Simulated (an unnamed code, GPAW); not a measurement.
# Screening of a field by 1T-CaCl2 bilayer, AA, part 2 of 3

Aim: the dipole that a field along the normal induces in 1T-CaCl2 bilayer, AA.

GPAW 26.7.0 and the unnamed code; unnamed-code plane waves; layer without images along its normal, relaxation of atoms and in-plane cell, with D3(BJ) dispersion (the session's first sound run).

So far. Step 2 (Relaxation): The relaxation lowered the energy of the cell by 0.414 eV.

**3. The slab's potential**

With the geometry fixed, the planar mean of the potential gives the vacuum level on each side.

This step: GPAW, PAW setups; slab in vacuum (GPAW 26.7.0).

The cell differs from the one that the last finished run ended in (c 42.989 → 22.595 Å).

Input file run.py:

```python
import json
import numpy as np
from ase import Atoms
from gpaw import GPAW, PW

slab = Atoms(
    ['Cl', 'Ca', 'Cl', 'Cl', 'Ca', 'Cl'],
    positions=[
        [2.03656, 1.17581, 7.00000],
        [0.00000, -0.00000, 8.41629],
        [0.00000, 2.35162, 9.82508],
        [2.03656, 1.17581, 12.76957],
        [-0.00000, -0.00000, 14.17836],
        [0.00000, 2.35162, 15.59466]],
    cell=[[4.07312, 0.0, 0.0], [-2.03656, 3.52742, 0.0], [0.0, 0.0, 22.5947]],
    pbc=[True, True, False])

slab.calc = GPAW(mode=PW(400), xc='PBE', kpts={'size': (9, 9, 1), 'gamma': True},
                 occupations={'name': 'fermi-dirac', 'width': 0.05}, nbands='140%',
                 convergence={'density': 1e-05}, maxiter=200,
                 poissonsolver={'dipolelayer': 'xy'},
                 symmetry={'tolerance': 1e-3}, txt='slab.txt')
result = {}
energy = slab.get_potential_energy()
fermi = slab.calc.get_fermi_level()
v = slab.calc.get_electrostatic_potential().mean((0, 1)) - fermi
n = slab.calc.get_pseudo_density().mean((0, 1))
L = slab.cell[2, 2]
z = np.arange(len(v)) * L / len(v)
low, high = slab.positions[:, 2].min(), slab.positions[:, 2].max()
below, above = np.interp([low - 4.8, high + 4.8], z, v)
slopes = [np.interp(x, z, np.gradient(v, z)) for x in (low - 4.8, high + 4.8)]
eps = np.array([[slab.calc.get_eigenvalues(k, s) for k in range(len(slab.calc.get_ibz_k_points()))]
                for s in range(slab.calc.get_number_of_spins())]) - fermi
top, bottom = eps[eps < 0].max(), eps[eps > 0].min()
dipole = slab.get_dipole_moment()[2]
print(f'energy {energy:.4f} eV, Fermi level {fermi:.4f} eV, dipole {dipole:.5f} e A')
print(f'potential 4.8 A off the faces, from the Fermi level: lower {below:.4f} eV, upper {above:.4f} eV')
print(f'slope of the potential there: lower {slopes[0]:.5f}, upper {slopes[1]:.5f} eV/A')
print(f'nearest levels on the mesh: {top:.4f} and {bottom:.4f} eV')
print('magnetic moment', round(slab.get_magnetic_moment(), 3))
result.update(energy=energy, fermi=fermi, dipole=dipole, below=below, above=above, slopes=slopes, edges=[top, bottom],
              z=z.tolist(), v=v.tolist(), n=n.tolist(), positions=slab.positions.tolist(),
              forces=slab.get_forces(apply_constraint=False).tolist(), moments=slab.get_magnetic_moments().tolist())
json.dump(result, open('result.json', 'w'))
```

The run is started by

```sh
OMP_NUM_THREADS=1 OPENBLAS_NUM_THREADS=1 python run.py
```

What it wrote:

```text
energy -25.4726 eV, Fermi level -1.0829 eV, dipole -0.00095 e A
potential 4.8 A off the faces, from the Fermi level: lower 5.4010 eV, upper 5.4137 eV
slope of the potential there: lower -0.00004, upper 0.00004 eV/A
nearest levels on the mesh: -2.6340 and 2.9080 eV
magnetic moment 0.0
```

Numbers from this step:

| Property | Result |
| --- | --- |
| dipole along the normal | -9.47e-4 e·Å |
| levels nearest the Fermi level on the mesh | -2.634, 2.908 eV from the Fermi level |
| upper work function | 5.414 eV |
| lower work function | 5.401 eV |
| upper ionisation energy | 8.048 eV |

The electrostatic potential energy of an electron (without an applied field's), less the Fermi level, planar mean oscillates, so the rows of the table below give means over windows of 1 Å about each position, cut where the curve ends. Its maxima inside the range that stand out by 2 % of the span (Å: eV): 7.6: -3.20, 9.1: -3.26, 11.3: 4.89, 13.4: -3.26, 15.0: -3.19. Its minima: 7.0: -10.5, 8.4: -9.82, 9.8: -10.6, 12.8: -10.6, 14.2: -9.81, 15.6: -10.5.

Table of electrostatic potential energy of an electron (without an applied field's), less the Fermi level, planar mean by z; means over each step:

z (Å), electrostatic potential energy of an electron (without an applied field's), less the Fermi level, planar mean (eV) and a bar from the least value:
```
        0        5.4 ##############################
        1        5.4 ##############################
        2        5.4 ##############################
        3        5.4 ##############################
        4        5.4 ##############################
        5        5.3 ##############################
        6        3.6 ##########################
        7       -6.8 #
        8       -6.2 ###
        9       -5.5 ####
       10       -5.8 ####
       11        4.2 ###########################
       12        1.7 #####################
       13       -7.0 #
       14       -7.3 
       15       -5.4 #####
       16       -3.2 ##########
       17        4.9 #############################
       18        5.4 ##############################
       19        5.4 ##############################
       20        5.4 ##############################
       21        5.4 ##############################
       22        5.4 ##############################
```

Pseudo valence density, planar mean against z:

| z (Å) | pseudo valence density, planar mean (e/Å³) |
| --- | --- |
| 0.00 | 0 |
| 0.65 | 0 |
| 1.29 | 0 |
| 1.72 | 0 |
| 2.37 | 0 |
| 3.01 | 4.2e-6 |
| 3.66 | 2.8e-5 |
| 4.30 | 2.5e-4 |
| 4.73 | 0.00103 |
| 5.38 | 0.00896 |
| 6.03 | 0.0779 |
| 6.67 | 0.326 |
| 7.32 | 0.362 |
| 7.96 | 0.382 |
| 8.39 | 0.680 |
| 9.04 | 0.320 |
| 9.68 | 0.342 |
| 10.33 | 0.268 |
| 10.97 | 0.0491 |
| 11.40 | 0.0317 |
| 12.05 | 0.168 |
| 12.70 | 0.320 |
| 13.34 | 0.323 |
| 13.99 | 0.594 |
| 14.42 | 0.553 |
| 15.06 | 0.329 |
| 15.71 | 0.323 |
| 16.35 | 0.149 |
| 17.00 | 0.0186 |
| 17.65 | 0.00211 |
| 18.08 | 5.1e-4 |
| 18.72 | 6.1e-5 |
| 19.37 | 6.4e-6 |
| 20.01 | 1.6e-6 |
| 20.66 | 0 |
| 21.09 | 0 |
| 21.73 | 0 |
| 22.38 | 0 |

Force by atom:

| atom | x (eV/Å) | y (eV/Å) | z (eV/Å) | size |
| --- | --- | --- | --- | --- |
| Cl1 | 0.0000 | 0.0000 | -0.0815 | 0.0815 |
| Ca2 | 0.0000 | 0.0000 | -0.0480 | 0.0480 |
| Cl3 | 0.0000 | 0.0000 | 0.0050 | 0.0050 |
| Cl4 | 0.0000 | 0.0000 | -0.0050 | 0.0050 |
| Ca5 | 0.0000 | 0.0000 | 0.0480 | 0.0480 |
| Cl6 | 0.0000 | 0.0000 | 0.0815 | 0.0815 |

The layer is gapped, so the Fermi level lies somewhere inside the gap, set by smearing and numerics, and these work functions are no property of the material; the band edges below the vacuum level are. The potential is flat to 3.6e-5 eV/Å where it is read, so the vacuum is wide enough. The geometry is the other program's minimum (found with a dispersion term); here the largest force on a free atom is 0.082 eV/Å.

**4. In a field**

A uniform field along the normal polarises the slab; the atoms stay fixed, so this is the electronic response alone.

Edit run.py of step 3 so:

```diff
@@ -4,2 +4,3 @@
 from gpaw import GPAW, PW
+from gpaw.external import ConstantElectricField
 
@@ -21,2 +22,3 @@
                  poissonsolver={'dipolelayer': 'xy'},
+                 external=ConstantElectricField(-0.2, [0, 0, 1]),
                  symmetry={'tolerance': 1e-3}, txt='slab.txt')
```

What it wrote:

```text
energy -25.4840 eV, Fermi level -1.3505 eV, dipole -0.11340 e A
potential 4.8 A off the faces, from the Fermi level: lower 4.9615 eV, upper 6.3897 eV
slope of the potential there: lower -0.00003, upper 0.00004 eV/A
nearest levels on the mesh: -2.2682 and 3.0175 eV
magnetic moment 0.0
```

Numbers from this step:

| Property | Result |
| --- | --- |
| dipole along the normal | -0.1134 e·Å |
| levels nearest the Fermi level on the mesh | -2.268, 3.018 eV from the Fermi level |
| potential below the slab, the applied field's own ramp left out | 4.962 eV from the Fermi level |
| potential above the slab, the applied field's own ramp left out | 6.390 eV from the Fermi level |

The electrostatic potential energy of an electron (without an applied field's), less the Fermi level, planar mean oscillates, so the rows of the table below give means over windows of 1 Å about each position, cut where the curve ends. Its maxima inside the range that stand out by 2 % of the span (Å: eV): 7.6: -3.38, 9.1: -3.24, 11.3: 5.16, 13.4: -2.74, 15.0: -2.47, 22.2: 6.39. Its minima: 7.0: -10.8, 8.4: -9.90, 9.8: -10.5, 12.8: -10.2, 14.2: -9.19, 15.6: -9.70.

The electrostatic potential energy of an electron (without an applied field's), less the Fermi level, planar mean by z; means over each step:

| z (Å) | electrostatic potential energy of an electron (without an applied field's), less the Fermi level, planar mean (eV) |
| --- | --- |
| 0 | 5.23 |
| 1 | 4.96 |
| 2 | 4.96 |
| 3 | 4.96 |
| 4 | 4.96 |
| 5 | 4.90 |
| 6 | 3.19 |
| 7 | -7.10 |
| 8 | -6.30 |
| 9 | -5.48 |
| 10 | -5.69 |
| 11 | 4.46 |
| 12 | 1.98 |
| 13 | -6.53 |
| 14 | -6.74 |
| 15 | -4.66 |
| 16 | -2.29 |
| 17 | 5.90 |
| 18 | 6.37 |
| 19 | 6.39 |
| 20 | 6.39 |
| 21 | 6.39 |
| 22 | 6.32 |

Force by atom:

| atom | x (eV/Å) | y (eV/Å) | z (eV/Å) | size |
| --- | --- | --- | --- | --- |
| Cl1 | 0.000 | 0.000 | -0.020 | 0.020 |
| Ca2 | 0.000 | 0.000 | -0.175 | 0.175 |
| Cl3 | 0.000 | 0.000 | 0.069 | 0.069 |
| Cl4 | 0.000 | 0.000 | 0.058 | 0.058 |
| Ca5 | 0.000 | 0.000 | -0.079 | 0.079 |
| Cl6 | 0.000 | 0.000 | 0.146 | 0.146 |

The dipole is now -0.113 e Å, against -9.5e-4 in the run without a field.

**5. In a field**

Edit run.py of step 4 so:

```diff
@@ -22,3 +22,3 @@
                  poissonsolver={'dipolelayer': 'xy'},
-                 external=ConstantElectricField(-0.2, [0, 0, 1]),
+                 external=ConstantElectricField(-0.1, [0, 0, 1]),
                  symmetry={'tolerance': 1e-3}, txt='slab.txt')
```

What it wrote:

```text
energy -25.4754 eV, Fermi level -1.3558 eV, dipole -0.05670 e A
potential 4.8 A off the faces, from the Fermi level: lower 5.3234 eV, upper 6.0374 eV
slope of the potential there: lower -0.00003, upper 0.00004 eV/A
nearest levels on the mesh: -2.3333 and 3.1234 eV
magnetic moment 0.0
```

Numbers from this step:

- dipole along the normal: -0.05670 e·Å
- levels nearest the Fermi level on the mesh: -2.333, 3.123 eV from the Fermi level
- potential below the slab, the applied field's own ramp left out: 5.323 eV from the Fermi level
- potential above the slab, the applied field's own ramp left out: 6.037 eV from the Fermi level

The electrostatic potential energy of an electron (without an applied field's), less the Fermi level, planar mean oscillates, so the rows of the table below give means over windows of 1 Å about each position, cut where the curve ends. Its maxima inside the range that stand out by 2 % of the span (Å: eV): 7.6: -3.15, 9.1: -3.11, 11.3: 5.16, 13.4: -2.86, 15.0: -2.69. Its minima: 7.0: -10.5, 8.4: -9.72, 9.8: -10.4, 12.8: -10.3, 14.2: -9.37, 15.6: -9.98.

Electrostatic potential energy of an electron (without an applied field's), less the Fermi level, planar mean against z; means over each step:

z (Å), electrostatic potential energy of an electron (without an applied field's), less the Fermi level, planar mean (eV) and a bar from the least value:
```
        0        5.5 #############################
        1        5.3 ############################
        2        5.3 ############################
        3        5.3 ############################
        4        5.3 ############################
        5        5.3 ############################
        6        3.5 ########################
        7       -6.8 
        8       -6.1 ##
        9       -5.3 ####
       10       -5.6 ###
       11        4.5 ##########################
       12        2.0 #####################
       13       -6.6 #
       14       -6.9 
       15       -4.9 #####
       16       -2.6 ##########
       17        5.6 #############################
       18        6.0 ##############################
       19        6.0 ##############################
       20        6.0 ##############################
       21        6.0 ##############################
       22        6.0 ##############################
```

Force by atom:

| atom | x (eV/Å) | y (eV/Å) | z (eV/Å) | size |
| --- | --- | --- | --- | --- |
| Cl1 | 0.000 | 0.000 | -0.051 | 0.051 |
| Ca2 | 0.000 | 0.000 | -0.112 | 0.112 |
| Cl3 | 0.000 | 0.000 | 0.037 | 0.037 |
| Cl4 | 0.000 | 0.000 | 0.026 | 0.026 |
| Ca5 | 0.000 | 0.000 | -0.016 | 0.016 |
| Cl6 | 0.000 | 0.000 | 0.114 | 0.114 |

The dipole is now -0.0567 e Å, against -9.5e-4 in the run without a field.

**6. Field on**

Edit run.py of step 5 so:

```diff
@@ -22,3 +22,3 @@
                  poissonsolver={'dipolelayer': 'xy'},
-                 external=ConstantElectricField(-0.1, [0, 0, 1]),
+                 external=ConstantElectricField(-0.05, [0, 0, 1]),
                  symmetry={'tolerance': 1e-3}, txt='slab.txt')
```

What it wrote:

```text
energy -25.4733 eV, Fermi level -1.3667 eV, dipole -0.02835 e A
potential 4.8 A off the faces, from the Fermi level: lower 5.5126 eV, upper 5.8697 eV
slope of the potential there: lower -0.00003, upper 0.00004 eV/A
nearest levels on the mesh: -2.3429 and 3.1744 eV
magnetic moment 0.0
```

Table of electrostatic potential energy of an electron (without an applied field's), less the Fermi level, planar mean by z:

| z (Å) | electrostatic potential energy of an electron (without an applied field's), less the Fermi level, planar mean (eV) |
| --- | --- |
| 0.0 | 5.69 |
| 0.5 | 5.51 |
| 1.0 | 5.51 |
| 1.5 | 5.51 |
| 2.0 | 5.51 |
| 2.5 | 5.51 |
| 3.0 | 5.51 |
| 3.5 | 5.51 |
| 4.0 | 5.51 |
| 4.5 | 5.50 |
| 5.0 | 5.47 |
| 5.5 | 5.30 |
| 6.0 | 4.35 |
| 6.5 | -0.478 |
| 7.0 | -10.4 |
| 7.5 | -3.88 |
| 8.0 | -5.46 |
| 8.5 | -9.40 |
| 9.0 | -3.70 |
| 9.5 | -6.30 |
| 10.0 | -7.87 |
| 10.5 | 2.15 |
| 11.0 | 4.90 |
| 11.5 | 5.06 |
| 12.0 | 3.09 |
| 12.5 | -5.50 |
| 13.0 | -7.90 |
| 13.5 | -3.07 |
| 14.0 | -8.41 |
| 14.5 | -6.55 |
| 15.0 | -3.01 |
| 15.5 | -9.77 |
| 16.0 | -2.07 |
| 16.5 | 4.24 |
| 17.0 | 5.57 |
| 17.5 | 5.81 |
| 18.0 | 5.86 |
| 18.5 | 5.87 |
| 19.0 | 5.87 |
| 19.5 | 5.87 |
| 20.0 | 5.87 |
| 20.5 | 5.87 |
| 21.0 | 5.87 |
| 21.5 | 5.87 |
| 22.0 | 5.87 |

**7. In a field**

Edit run.py of step 6 so:

```diff
@@ -22,3 +22,3 @@
                  poissonsolver={'dipolelayer': 'xy'},
-                 external=ConstantElectricField(-0.05, [0, 0, 1]),
+                 external=ConstantElectricField(0.05, [0, 0, 1]),
                  symmetry={'tolerance': 1e-3}, txt='slab.txt')
```

What it wrote:

```text
energy -25.4733 eV, Fermi level -1.3661 eV, dipole 0.02834 e A
potential 4.8 A off the faces, from the Fermi level: lower 5.8690 eV, upper 5.5120 eV
slope of the potential there: lower -0.00004, upper 0.00003 eV/A
nearest levels on the mesh: -2.3435 and 3.1737 eV
magnetic moment 0.0
```

The electrostatic potential energy of an electron (without an applied field's), less the Fermi level, planar mean oscillates, so the rows of the table below give means over windows of 1 Å about each position, cut where the curve ends. Its maxima inside the range that stand out by 2 % of the span (Å: eV): 7.6: -2.80, 9.1: -2.91, 11.3: 5.17, 13.4: -3.04, 15.0: -3.02. Its minima: 7.0: -10.1, 8.4: -9.44, 9.8: -10.3, 12.8: -10.4, 14.2: -9.62, 15.6: -10.4.

Table of electrostatic potential energy of an electron (without an applied field's), less the Fermi level, planar mean by z; means over each step:

| z (Å) | electrostatic potential energy of an electron (without an applied field's), less the Fermi level, planar mean (eV) |
| --- | --- |
| 0 | 5.80 |
| 1 | 5.87 |
| 2 | 5.87 |
| 3 | 5.87 |
| 4 | 5.87 |
| 5 | 5.80 |
| 6 | 4.05 |
| 7 | -6.39 |
| 8 | -5.77 |
| 9 | -5.12 |
| 10 | -5.52 |
| 11 | 4.50 |
| 12 | 1.93 |
| 13 | -6.75 |
| 14 | -7.13 |
| 15 | -5.22 |
| 16 | -3.04 |
| 17 | 5.05 |
| 18 | 5.50 |
| 19 | 5.51 |
| 20 | 5.51 |
| 21 | 5.51 |
| 22 | 5.53 |

**8. Field on**

Edit run.py of step 7 so:

```diff
@@ -22,3 +22,3 @@
                  poissonsolver={'dipolelayer': 'xy'},
-                 external=ConstantElectricField(0.05, [0, 0, 1]),
+                 external=ConstantElectricField(0.1, [0, 0, 1]),
                  symmetry={'tolerance': 1e-3}, txt='slab.txt')
```

What it wrote:

```text
energy -25.4754 eV, Fermi level -1.3547 eV, dipole 0.05669 e A
potential 4.8 A off the faces, from the Fermi level: lower 6.0363 eV, upper 5.3223 eV
slope of the potential there: lower -0.00004, upper 0.00003 eV/A
nearest levels on the mesh: -2.3344 and 3.1223 eV
magnetic moment 0.0
```

The electrostatic potential energy of an electron (without an applied field's), less the Fermi level, planar mean oscillates, so the rows of the table below give means over windows of 1 Å about each position, cut where the curve ends. Its maxima inside the range that stand out by 2 % of the span (Å: eV): 1.4: 6.04, 7.6: -2.69, 9.1: -2.86, 11.3: 5.16, 13.4: -3.11, 15.0: -3.15. Its minima: 7.0: -9.98, 8.4: -9.37, 9.8: -10.3, 12.8: -10.4, 14.2: -9.72, 15.6: -10.5.

The electrostatic potential energy of an electron (without an applied field's), less the Fermi level, planar mean by z; means over each step:

| z (Å) | electrostatic potential energy of an electron (without an applied field's), less the Fermi level, planar mean (eV) |
| --- | --- |
| 0 | 5.90 |
| 1 | 6.04 |
| 2 | 6.04 |
| 3 | 6.04 |
| 4 | 6.03 |
| 5 | 5.97 |
| 6 | 4.21 |
| 7 | -6.26 |
| 8 | -5.68 |
| 9 | -5.06 |
| 10 | -5.49 |
| 11 | 4.49 |
| 12 | 1.90 |
| 13 | -6.81 |
| 14 | -7.22 |
| 15 | -5.35 |
| 16 | -3.20 |
| 17 | 4.86 |
| 18 | 5.31 |
| 19 | 5.32 |
| 20 | 5.32 |
| 21 | 5.32 |
| 22 | 5.36 |

The dipole is now 0.0567 e Å, against -9.5e-4 in the run without a field.

**9. Field on**

Edit run.py of step 8 so:

```diff
@@ -22,3 +22,3 @@
                  poissonsolver={'dipolelayer': 'xy'},
-                 external=ConstantElectricField(0.1, [0, 0, 1]),
+                 external=ConstantElectricField(0.2, [0, 0, 1]),
                  symmetry={'tolerance': 1e-3}, txt='slab.txt')
```

What it wrote:

```text
energy -25.4839 eV, Fermi level -1.3489 eV, dipole 0.11339 e A
potential 4.8 A off the faces, from the Fermi level: lower 6.3881 eV, upper 4.9600 eV
slope of the potential there: lower -0.00004, upper 0.00003 eV/A
nearest levels on the mesh: -2.2698 and 3.0159 eV
magnetic moment 0.0
```

[end of part 2 of 3]

[Logs are printed without paths, hosts, clocks, repeated set-up lines and the standing remarks that a program may print on its own settings, such as how far it seeks lower states.]

[Hosts, paths, dates, database ids (printed as entryN), source tags and the programs' standing remarks are cut or masked in the printed files.]
